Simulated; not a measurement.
# Y on Al(111): change of the work function, part 2 of 5

How does Y on the fcc site change the work function of Al(111) as the layer fills?

Plane-wave DFT, LDA, built-in PAW (the session's first sound run).

So far, work function, upper face (eV): step 2 (the clean slab) 4.16.

### 3. Adsorbate added, k-mesh 3×3×1, coverage 0.0625 ML

System of this step: YAl64 (Y/Al(111)). The cell holds 65 atoms: 64 Al and 1 Y. Its edges and angles: a = 11.455 Å, b = 11.455 Å, c = 27.649 Å, α = 90.0°, β = 90.0°, γ = 60.0°. Vacuum lies along c.

The clean slab as it ended is repeated in the plane and the adsorbate is set on one face; the cell's size fixes the coverage, and the k-mesh shrinks with it to keep the sampling density about even. Adsorbate and upper layers relax, since the dipole depends on the height.

The input, input.yaml:

```yaml
crystal:
  lattice:
    - [11.4551298553, 0.0, 0.0]
    - [5.7275649276, 9.9204334583, 0.0]
    - [0.0, 0.0, 27.6494706166]
  atoms:
    - { symbol: Al, position: [0.0, 0.0, 0.3255035196] }
    - { symbol: Al, position: [0.0833333333, 0.0833333333, 0.4100718147] }
    - { symbol: Al, position: [0.1666666667, 0.1666666667, 0.490534589] }
    - { symbol: Al, position: [0.0, 0.0, 0.5726507892] }
    - { symbol: Al, position: [0.0, 0.25, 0.3255035196] }
    - { symbol: Al, position: [0.0833333333, 0.3333333333, 0.4100718147] }
    - { symbol: Al, position: [0.1666666667, 0.4166666667, 0.490534589] }
    - { symbol: Al, position: [0.0, 0.25, 0.5726507892] }
    - { symbol: Al, position: [0.0, 0.5, 0.3255035196] }
    - { symbol: Al, position: [0.0833333333, 0.5833333333, 0.4100718147] }
    - { symbol: Al, position: [0.1666666667, 0.6666666667, 0.490534589] }
    - { symbol: Al, position: [0.0, 0.5, 0.5726507892] }
    - { symbol: Al, position: [0.0, 0.75, 0.3255035196] }
    - { symbol: Al, position: [0.0833333333, 0.8333333333, 0.4100718147] }
    - { symbol: Al, position: [0.1666666667, 0.9166666667, 0.490534589] }
    - { symbol: Al, position: [0.0, 0.75, 0.5726507892] }
    - { symbol: Al, position: [0.25, 0.0, 0.3255035196] }
    - { symbol: Al, position: [0.3333333333, 0.0833333333, 0.4100718147] }
    - { symbol: Al, position: [0.4166666667, 0.1666666667, 0.490534589] }
    - { symbol: Al, position: [0.25, 0.0, 0.5726507892] }
    - { symbol: Al, position: [0.25, 0.25, 0.3255035196] }
    - { symbol: Al, position: [0.3333333333, 0.3333333333, 0.4100718147] }
    - { symbol: Al, position: [0.4166666667, 0.4166666667, 0.490534589] }
    - { symbol: Al, position: [0.25, 0.25, 0.5726507892] }
    - { symbol: Al, position: [0.25, 0.5, 0.3255035196] }
    - { symbol: Al, position: [0.3333333333, 0.5833333333, 0.4100718147] }
    - { symbol: Al, position: [0.4166666667, 0.6666666667, 0.490534589] }
    - { symbol: Al, position: [0.25, 0.5, 0.5726507892] }
    - { symbol: Al, position: [0.25, 0.75, 0.3255035196] }
    - { symbol: Al, position: [0.3333333333, 0.8333333333, 0.4100718147] }
    - { symbol: Al, position: [0.4166666667, 0.9166666667, 0.490534589] }
    - { symbol: Al, position: [0.25, 0.75, 0.5726507892] }
    - { symbol: Al, position: [0.5, 0.0, 0.3255035196] }
    - { symbol: Al, position: [0.5833333333, 0.0833333333, 0.4100718147] }
    - { symbol: Al, position: [0.6666666667, 0.1666666667, 0.490534589] }
    - { symbol: Al, position: [0.5, 0.0, 0.5726507892] }
    - { symbol: Al, position: [0.5, 0.25, 0.3255035196] }
    - { symbol: Al, position: [0.5833333333, 0.3333333333, 0.4100718147] }
    - { symbol: Al, position: [0.6666666667, 0.4166666667, 0.490534589] }
    - { symbol: Al, position: [0.5, 0.25, 0.5726507892] }
    - { symbol: Al, position: [0.5, 0.5, 0.3255035196] }
    - { symbol: Al, position: [0.5833333333, 0.5833333333, 0.4100718147] }
    - { symbol: Al, position: [0.6666666667, 0.6666666667, 0.490534589] }
    - { symbol: Al, position: [0.5, 0.5, 0.5726507892] }
    - { symbol: Al, position: [0.5, 0.75, 0.3255035196] }
    - { symbol: Al, position: [0.5833333333, 0.8333333333, 0.4100718147] }
    - { symbol: Al, position: [0.6666666667, 0.9166666667, 0.490534589] }
    - { symbol: Al, position: [0.5, 0.75, 0.5726507892] }
    - { symbol: Al, position: [0.75, 0.0, 0.3255035196] }
    - { symbol: Al, position: [0.8333333333, 0.0833333333, 0.4100718147] }
    - { symbol: Al, position: [0.9166666667, 0.1666666667, 0.490534589] }
    - { symbol: Al, position: [0.75, 0.0, 0.5726507892] }
    - { symbol: Al, position: [0.75, 0.25, 0.3255035196] }
    - { symbol: Al, position: [0.8333333333, 0.3333333333, 0.4100718147] }
    - { symbol: Al, position: [0.9166666667, 0.4166666667, 0.490534589] }
    - { symbol: Al, position: [0.75, 0.25, 0.5726507892] }
    - { symbol: Al, position: [0.75, 0.5, 0.3255035196] }
    - { symbol: Al, position: [0.8333333333, 0.5833333333, 0.4100718147] }
    - { symbol: Al, position: [0.9166666667, 0.6666666667, 0.490534589] }
    - { symbol: Al, position: [0.75, 0.5, 0.5726507892] }
    - { symbol: Al, position: [0.75, 0.75, 0.3255035196] }
    - { symbol: Al, position: [0.8333333333, 0.8333333333, 0.4100718147] }
    - { symbol: Al, position: [0.9166666667, 0.9166666667, 0.490534589] }
    - { symbol: Al, position: [0.75, 0.75, 0.5726507892] }
    - { symbol: "Y", position: [0.0833333333, 0.0833333333, 0.6744964804] }
kpoints:
  mp_grid: { grid: [3, 3, 1] }
hamiltonian:
  xc: lda
scf:
  occupations: { method: fermi_dirac, width: 0.1 }
  convergence: { dr2_threshold: 1.0e-08 }
efield:
  axis: 3
  dipole_correction: true
  ramp_position: 0.97
  ramp_width: 0.06
relax:
  f_tol: 0.02
  max_steps: 60
  constraints:
    - { sites: [0, 1, 4, 5, 8, 9, 12, 13, 16, 17, 20, 21, 24, 25, 28, 29, 32, 33, 36, 37, 40, 41, 44, 45, 48, 49, 52, 53, 56, 57, 60, 61] }
output:
  bader: true
  write_potential: true
  write_density: true
  volumetric_format: npy
```

On the command line:

```bash
> dft run input.yaml --threads 4 --pin off --max-ram 6144MiB --backend cpu --events-out ev --progress --plain --runs-dir out
```

Numbers of over 12 decimals in the logs are rounded to 6 here.

The program printed:

```text
[...]
Crystal: 65 atoms, lattice volume = 3142.082 Å³
Basis set: ecut = 420 eV, 61395 PW (Γ)
Bands: 167, of which v1, the nominal top of the filled ones, is band 102 counted from 1 (101 counted from 0)
Symmetry: 6 space group operations
[...]
k-points: 3 of 9 (time reversal used)
[...]
SCF iter   1: F=—  HF=-36554.015405 eV  |F-HF|=—  |Δ(HF+E_count)|=         —  Δρ=3.11e-3  dr2=2.34e0  ethr=1.77e-3  p=0.444 e·Å  D=2.56e-2 V/Å  ΔV_dip=-0.71 eV  dr2_dipole=5.36e-1  V_vac-E_F(+/−)=3.46/4.16 eV  ⟨swp⟩=12.3  Hψ=3406  notcnv=0  defer=2
[...]
SCF iter   9: F=-36553.847301 eV  HF=-36553.847301 eV  |F-HF|=1.00e-9  |Δ(HF+E_count)|=   5.78e-9  Δρ=2.24e-7  dr2=3.47e-9  ethr=4.93e-12  p=0.443 e·Å  D=2.55e-2 V/Å  ΔV_dip=-0.71 eV  dr2_dipole=2.74e-10  V_vac-E_F(+/−)=3.42/4.12 eV  ⟨swp⟩=10.7  Hψ=3540  notcnv=0
SCF 1 converged in 9 iterations: F = -36553.847301 eV  dr2 = 3.47e-9
[...]
relax step   1: F+E_penalty+E_count = -36553.84730067 eV  Δ(F+E_penalty+E_count) = +0.000e0 eV  max|allowed force component| = 2.147e0 eV/Å  Δτ_max = 0.0000 Å  (9 SCF iters, accepted)
[...]
SCF iter   1: F=—  HF=-36554.317488 eV  |F-HF|=—  |Δ(HF+E_count)|=         —  Δρ=1.75e-3  dr2=4.34e-1  ethr=1.62e-4  p=0.443 e·Å  D=2.55e-2 V/Å  ΔV_dip=-0.71 eV  dr2_dipole=5.67e-2  V_vac-E_F(+/−)=3.43/4.13 eV  ⟨swp⟩=1.0  Hψ=1725  notcnv=0  defer=12
[...]
eigensolver tolerance schedule calibrated: the retry pair's looser diagonalisation under-reported the residual by θ = 0.24 (0.19/decade); ethr = c·dr2/N_el runs at the constant in force after the calibration composes with the one it found (an armed cap, an earlier calibration), c = 2.8e-2
[...]
SCF iter   2: F=—  HF=-36554.275826 eV  |F-HF|=—  |Δ(HF+E_count)|=   4.17e-2  Δρ=6.00e-4  dr2=3.72e-2  ethr=5.94e-5  p=0.461 e·Å  D=2.66e-2 V/Å  ΔV_dip=-0.73 eV  dr2_dipole=3.76e-3  V_vac-E_F(+/−)=3.39/4.13 eV  ⟨swp⟩=2.7  Hψ=873  notcnv=0  defer=12
[...]
SCF iter   8: F=-36554.273410 eV  HF=-36554.273410 eV  |F-HF|=7.64e-10  |Δ(HF+E_count)|=   2.53e-8  Δρ=2.59e-7  dr2=5.54e-9  ethr=1.37e-12  p=0.474 e·Å  D=2.73e-2 V/Å  ΔV_dip=-0.75 eV  dr2_dipole=1.47e-10  V_vac-E_F(+/−)=3.37/4.13 eV  ⟨swp⟩=10.0  Hψ=3281  notcnv=0
SCF 2 converged in 8 iterations: F = -36554.273410 eV  dr2 = 5.54e-9
relax step   2: F+E_penalty+E_count = -36554.27341036 eV  Δ(F+E_penalty+E_count) = -4.261e-1 eV  max|allowed force component| = 1.698e0 eV/Å  Δτ_max = 0.1948 Å  (8 SCF iters, accepted)
SCF iter   1: F=—  HF=-36554.603373 eV  |F-HF|=—  |Δ(HF+E_count)|=         —  Δρ=2.08e-3  dr2=6.45e-1  ethr=2.19e-3  p=0.474 e·Å  D=2.73e-2 V/Å  ΔV_dip=-0.75 eV  dr2_dipole=7.10e-2  V_vac-E_F(+/−)=3.39/4.14 eV  ⟨swp⟩=3.0  Hψ=1180  notcnv=0  defer=13
[...]
SCF iter   8: F=-36554.534677 eV  HF=-36554.534677 eV  |F-HF|=1.02e-10  |Δ(HF+E_count)|=   1.27e-8  Δρ=3.39e-7  dr2=9.11e-9  ethr=4.93e-12  p=0.500 e·Å  D=2.88e-2 V/Å  ΔV_dip=-0.80 eV  dr2_dipole=9.84e-10  V_vac-E_F(+/−)=3.34/4.13 eV  ⟨swp⟩=11.0  Hψ=3333  notcnv=0
SCF 3 converged in 8 iterations: F = -36554.534677 eV  dr2 = 9.11e-9
relax step   3: F+E_penalty+E_count = -36554.53467656 eV  Δ(F+E_penalty+E_count) = -2.613e-1 eV  max|allowed force component| = 5.594e-1 eV/Å  Δτ_max = 0.1979 Å  (8 SCF iters, accepted)
[...]
relax step   4: F+E_penalty+E_count = -36554.61364605 eV  Δ(F+E_penalty+E_count) = -7.897e-2 eV  max|allowed force component| = 1.529e-1 eV/Å  Δτ_max = 0.1947 Å  (9 SCF iters, accepted)
[...]
relax step   5: F+E_penalty+E_count = -36554.62441677 eV  Δ(F+E_penalty+E_count) = -1.077e-2 eV  max|allowed force component| = 6.178e-2 eV/Å  Δτ_max = 0.0402 Å  (8 SCF iters, accepted)
[...]
relax step   6: F+E_penalty+E_count = -36554.62436647 eV  Δ(F+E_penalty+E_count) = +5.030e-5 eV  max|allowed force component| = 3.909e-2 eV/Å  Δτ_max = 0.0202 Å  (7 SCF iters, rejected (line search))
SCF iter   1: F=—  HF=-36554.625310 eV  |F-HF|=—  |Δ(HF+E_count)|=         —  Δρ=1.29e-4  dr2=3.06e-3  ethr=2.54e-5  p=0.484 e·Å  D=2.79e-2 V/Å  ΔV_dip=-0.77 eV  dr2_dipole=7.43e-5  V_vac-E_F(+/−)=3.38/4.15 eV  ⟨swp⟩=2.0  Hψ=1028  notcnv=0  defer=22
[...]
SCF iter   6: F=-36554.625216 eV  HF=-36554.625216 eV  |F-HF|=7.28e-11  |Δ(HF+E_count)|=   3.09e-8  Δρ=2.75e-7  dr2=5.93e-9  ethr=4.93e-12  p=0.486 e·Å  D=2.80e-2 V/Å  ΔV_dip=-0.77 eV  dr2_dipole=3.09e-10  V_vac-E_F(+/−)=3.38/4.15 eV  ⟨swp⟩=11.7  Hψ=3427  notcnv=0
SCF 7 converged in 6 iterations: F = -36554.625216 eV  dr2 = 5.93e-9
relax step   7: F+E_penalty+E_count = -36554.62521579 eV  Δ(F+E_penalty+E_count) = -7.990e-4 eV  max|allowed force component| = 2.812e-3 eV/Å  Δτ_max = 0.0098 Å  (6 SCF iters, accepted)
NSCF: frozen V_eff on 3 k-points
[...]
SCF converged after 6 iterations
Free energy (F): -36554.625216 eV
[...]
Internal energy: -36553.630651 eV  (E = F + TS)
E sigma→0 (E₀):  -36554.127933 eV
Entropy (-TS):   -0.994565 eV (-15.301 meV/atom)
Fermi energy:    0.285287 eV
Dipole field:    D = 0.027977 V/Å  (p = 0.485803 e·Å, saw-weighted, corrected)
Work function:   Φ+ = 3.3758 eV   Φ− = 4.1494 eV
[...]
--- Forces (eV/Å), atoms counted from 1 ---
  atom   1  Al     0.03114177     0.01797971     0.09382732
  atom   2  Al     0.00000000     0.00000000    -0.18439709
  atom   3  Al    -0.00207489    -0.00119794    -0.00039290
  atom   4  Al     0.00146248     0.00084437    -0.00060698
  atom   5  Al     0.00000000    -0.03595942     0.09382732
  atom   6  Al    -0.00281314    -0.02856408    -0.15553389
  atom   7  Al     0.00019676     0.00055144    -0.00038110
  atom   8  Al     0.00000000    -0.00168873    -0.00060698
  atom   9  Al    -0.00734016    -0.00348261     0.19292046
  atom  10  Al     0.03526902    -0.02036258    -0.14274961
  atom  11  Al    -0.00037918    -0.00044612    -0.00038110
  atom  12  Al     0.00010354     0.00091486     0.00015523
  atom  13  Al    -0.00065406     0.00809807     0.19292046
  atom  14  Al     0.02333065     0.01671829    -0.15553389
  atom  15  Al    -0.00000000     0.00239588    -0.00039290
  atom  16  Al    -0.00074052    -0.00054710     0.00015523
  atom  17  Al    -0.03114177     0.01797971     0.09382732
  atom  18  Al    -0.02614379     0.01184579    -0.15553389
  atom  19  Al     0.00057594    -0.00010532    -0.00038110
  atom  20  Al    -0.00146248     0.00084437    -0.00060698
  atom  21  Al    -0.03632686    -0.02097332     0.16261085
  atom  22  Al    -0.00859023    -0.00495957    -0.15492686
  atom  23  Al     0.00000000     0.00000000     0.00074385
  atom  24  Al    -0.00032710    -0.00018885     0.00281220
  atom  25  Al     0.00831955    -0.00480330     0.18031297
  atom  26  Al    -0.00000000     0.00991914    -0.15492686
  atom  27  Al     0.00037918    -0.00044612    -0.00038110
  atom  28  Al    -0.00008756     0.00005055     0.00083822
  atom  29  Al    -0.00000000     0.04194665     0.16261085
  atom  30  Al    -0.02333065     0.01671829    -0.15553389
  atom  31  Al    -0.00124207     0.00071711     0.00064456
  atom  32  Al    -0.00000000     0.00037770     0.00281220
  atom  33  Al    -0.00668611    -0.00461546     0.19292046
  atom  34  Al    -0.00000000     0.04072515    -0.14274961
  atom  35  Al    -0.00057594    -0.00010532    -0.00038110
  atom  36  Al     0.00084407    -0.00036776     0.00015523
  atom  37  Al    -0.00000000     0.00960659     0.18031297
  atom  38  Al     0.00859023    -0.00495957    -0.15492686
  atom  39  Al    -0.00019676     0.00055144    -0.00038110
  atom  40  Al     0.00000000    -0.00010111     0.00083822
[...]
atom  54  Al     0.00281314    -0.02856408    -0.15553389
  atom  55  Al     0.00000000    -0.00143422     0.00064456
  atom  56  Al     0.00032710    -0.00018885     0.00281220
  atom  57  Al     0.00734016    -0.00348261     0.19292046
  atom  58  Al     0.00000000    -0.02465174    -0.22595789
  atom  59  Al    -0.00024893     0.00014372     0.00006137
  atom  60  Al    -0.00010354     0.00091486     0.00015523
  atom  61  Al    -0.00000000    -0.00000000     0.21317140
  atom  62  Al     0.02134903     0.01232587    -0.22595789
  atom  63  Al     0.00124207     0.00071711     0.00064456
  atom  64  Al     0.00000000     0.00000000    -0.00026766
  atom  65  Y     -0.00000000    -0.00000000    -0.00215939
  max |Σ_I F_I| component: 5.25e-4 eV/Å
--- Band table (eV) ---
  k-point 0: bands = [... 98 lower, 0.3418, 0.3960, 0.4449, 0.4449, 0.5118, 0.5363, 0.5442, 0.5442, ... 61 higher]
  k-point 1: bands = [... 98 lower, 0.0654, 0.0748, 0.1931, 0.2120, 0.3673, 0.4150, 0.4253, 0.6503, ... 61 higher]
  k-point 2: bands = [... 98 lower, 0.0486, 0.2097, 0.2659, 0.3054, 0.3184, 0.3727, 0.3759, 0.4368, ... 61 higher]
--- Relaxed structure (7 steps of the walk, 6 accepted, 0 SCFs on fresh bases) ---
  F+E_penalty+E_count = -36554.62521579 eV   max|allowed force component| = 2.812e-3 eV/Å
  atoms:
    - { symbol: Al, position: [-6.405132834282695e-18, -6.405132834282696e-18, 0.325504] }
    - { symbol: Al, position: [0.083333, 0.083333, 0.410072] }
    - { symbol: Al, position: [0.167089, 0.167089, 0.490649] }
    - { symbol: Al, position: [-0.00433996, -0.00433996, 0.570975] }
    - { symbol: Al, position: [0.0, 0.25, 0.325504] }
    - { symbol: Al, position: [0.083333, 0.333333, 0.410072] }
    - { symbol: Al, position: [0.167211, 0.415323, 0.490960] }
    - { symbol: Al, position: [-0.00433996, 0.258680, 0.570975] }
    - { symbol: Al, position: [2.7755575615628914e-17, 0.5, 0.325504] }
    - { symbol: Al, position: [0.083333, 0.583333, 0.410072] }
    - { symbol: Al, position: [0.167211, 0.667466, 0.490960] }
    - { symbol: Al, position: [-0.000472618, 0.502298, 0.572382] }
    - { symbol: Al, position: [-5.551115123125783e-17, 0.750000, 0.325504] }
    - { symbol: Al, position: [0.083333, 0.833333, 0.410072] }
    - { symbol: Al, position: [0.167089, 0.915821, 0.490649] }
    - { symbol: Al, position: [-0.000472618, 0.748174, 0.572382] }
    - { symbol: Al, position: [0.250000, -6.405132834282696e-18, 0.325504] }
    - { symbol: Al, position: [0.333333, 0.083333, 0.410072] }
    - { symbol: Al, position: [0.415323, 0.167211, 0.490960] }
    - { symbol: Al, position: [0.258680, -0.00433996, 0.570975] }
    - { symbol: Al, position: [0.25, 0.25, 0.325504] }
    - { symbol: Al, position: [0.333333, 0.333333, 0.410072] }
    - { symbol: Al, position: [0.416667, 0.416667, 0.490494] }
    - { symbol: Al, position: [0.247771, 0.247771, 0.576423] }
    - { symbol: Al, position: [0.250000, 0.500000, 0.325504] }
    - { symbol: Al, position: [0.333333, 0.583333, 0.410072] }
    - { symbol: Al, position: [0.415323, 0.667466, 0.490960] }
    - { symbol: Al, position: [0.250154, 0.499923, 0.572669] }
    - { symbol: Al, position: [0.250000, 0.75, 0.325504] }
    - { symbol: Al, position: [0.333333, 0.833333, 0.410072] }
    - { symbol: Al, position: [0.417370, 0.916315, 0.490214] }
    - { symbol: Al, position: [0.247771, 0.754458, 0.576423] }
    - { symbol: Al, position: [0.500000, 3.0602301319956505e-17, 0.325504] }
    - { symbol: Al, position: [0.583333, 0.083333, 0.410072] }
    - { symbol: Al, position: [0.667466, 0.167211, 0.490960] }
    - { symbol: Al, position: [0.502298, -0.000472618, 0.572382] }
    - { symbol: Al, position: [0.500000, 0.250000, 0.325504] }
    - { symbol: Al, position: [0.583333, 0.333333, 0.410072] }
    - { symbol: Al, position: [0.667466, 0.415323, 0.490960] }
    - { symbol: Al, position: [0.499923, 0.250154, 0.572669] }
[...]
- { symbol: Al, position: [0.750000, 0.25, 0.325504] }
    - { symbol: Al, position: [0.833333, 0.333333, 0.410072] }
    - { symbol: Al, position: [0.916315, 0.417370, 0.490214] }
    - { symbol: Al, position: [0.754458, 0.247771, 0.576423] }
    - { symbol: Al, position: [0.75, 0.5, 0.325504] }
    - { symbol: Al, position: [0.833333, 0.583333, 0.410072] }
    - { symbol: Al, position: [0.916823, 0.666588, 0.490162] }
    - { symbol: Al, position: [0.748174, 0.502298, 0.572382] }
    - { symbol: Al, position: [0.750000, 0.750000, 0.325504] }
    - { symbol: Al, position: [0.833333, 0.833333, 0.410072] }
    - { symbol: Al, position: [0.916315, 0.916315, 0.490214] }
    - { symbol: Al, position: [0.750000, 0.750000, 0.571980] }
    - { symbol: Y, position: [0.083333, 0.083333, 0.652385] }
--- Bader charges: 65 sites ---
  site symbol  charge [e]  shift [e]
     0     Al      0.0095     0.0000
     1     Al     -0.0111     0.0000
     2     Al     -0.0215     0.0001
     3     Al     -0.1738     0.0003
     4     Al      0.0095     0.0000
     5     Al     -0.0240     0.0000
     6     Al     -0.0114     0.0000
     7     Al     -0.1738     0.0003
     8     Al      0.0289     0.0000
     9     Al     -0.0450     0.0000
    10     Al     -0.0114     0.0000
    11     Al     -0.0107     0.0000
    12     Al      0.0289     0.0000
    13     Al     -0.0240     0.0000
    14     Al     -0.0215     0.0001
    15     Al     -0.0107     0.0000
    16     Al      0.0095     0.0000
    17     Al     -0.0240     0.0000
    18     Al     -0.0114     0.0000
    19     Al     -0.1738     0.0003
    20     Al      0.0242     0.0000
    21     Al     -0.0284     0.0000
    22     Al     -0.0123     0.0000
    23     Al      0.0093     0.0000
    24     Al      0.0285     0.0000
    25     Al     -0.0284     0.0000
    26     Al     -0.0114     0.0000
    27     Al      0.0100     0.0000
    28     Al      0.0242     0.0000
    29     Al     -0.0240     0.0000
    30     Al      0.0042     0.0001
    31     Al      0.0093     0.0000
    32     Al      0.0289     0.0000
    33     Al     -0.0450     0.0000
    34     Al     -0.0114     0.0000
    35     Al     -0.0107     0.0000
    36     Al      0.0285     0.0000
    37     Al     -0.0284     0.0000
    38     Al     -0.0114     0.0000
    39     Al      0.0100     0.0000
[...]
53     Al     -0.0240     0.0000
    54     Al      0.0042     0.0001
    55     Al      0.0093     0.0000
    56     Al      0.0289     0.0000
    57     Al     -0.0302     0.0000
    58     Al     -0.0290     0.0000
    59     Al     -0.0107     0.0000
    60     Al      0.0295     0.0000
    61     Al     -0.0302     0.0000
    62     Al      0.0042     0.0001
    63     Al     -0.0107     0.0000
    64      Y      0.8337     0.0002
  estimated error of the sums over rays = 3.5e-4 e
```

Elapsed: 7.2 min, on 4 threads of Arm Neoverse V2, shared host; peak memory 4.9 GiB; 28 min of CPU time.

The steps of the relaxation:

```csv
step,energy less that of the first step (eV),largest force component (eV/Å)
1,0.0000,2.1474
2,-0.4261,1.6979
3,-0.6874,0.5594
4,-0.7663,0.1529
5,-0.7771,0.0618
6,-0.7771,0.0391
7,-0.7779,0.0028
```

Relaxation step 6 was tried and not accepted.

Forces are held to the 6 operations that the run works with; a distortion that breaks them can't arise in this run.

The atoms that moved most (Å):

```csv
atom,dx,dy,dz,length
Y65,0.000,0.000,-0.611,0.611
Al32,0.000,0.044,0.104,0.113
Al24,-0.038,-0.022,0.104,0.113
Al56,0.038,-0.022,0.104,0.113
Al8,0.000,0.086,-0.046,0.098
Al4,-0.075,-0.043,-0.046,0.098
Al20,0.075,-0.043,-0.046,0.098
Al52,-0.024,-0.005,-0.007,0.025
```

This step gave:

| Item | Value |
| --- | --- |
| energy at zero smearing | -36554.1279 eV |
| work function, upper face | 3.376 eV |
| work function, lower face | 4.149 eV |
| dipole along the normal | 0.4858 e·Å |
| step between the vacuum levels | -0.7736 eV |

Running mean over 2.338 Å of the planar mean; the ramp of the sawtooth is left out. The electron's electrostatic potential energy less the Fermi level by z:

z (Å), electron's electrostatic potential energy less the Fermi level (eV) and a bar from the least value:
```
        4       4.15 ##############################
        5       4.14 ##############################
        6       4.05 ##############################
        7       3.04 ##########################
        8      -1.29 ############
        9      -4.35 ##
       10      -4.52 #
       11      -4.56 #
       12      -4.95 
       13      -4.91 
       14      -4.72 #
       15      -4.76 #
       16      -4.25 ##
       17      -1.20 ############
       18       2.06 #######################
       19       2.74 #########################
       20       3.25 ###########################
       21       3.36 ###########################
       22       3.37 ###########################
       23       3.38 ###########################
       24       3.38 ###########################
```

The relaxation took 7 steps and lowered the energy by 0.78 eV; the largest force on the free atoms ends at 0.0028 eV/Å.

The covered face has 3.38 eV, -0.78 eV against the clean one; the bare back face has moved by +0.01 eV, a measure of how thin the slab is.

(Continued in part 3 of 5.)

[Logs are printed without paths, hosts, clocks, repeated set-up lines and the standing remarks that a program may print on its own settings, such as how far it seeks lower states.]

[Hosts, paths, dates, database ids (printed as entryN), source tags and the programs' standing remarks are cut or masked in the printed files.]

[Maps of the electrostatic potential energy from the program leave out the sawtooth potential of an applied field or a dipole correction, so their vacuum need not be flat; planar profiles and work functions include it.]
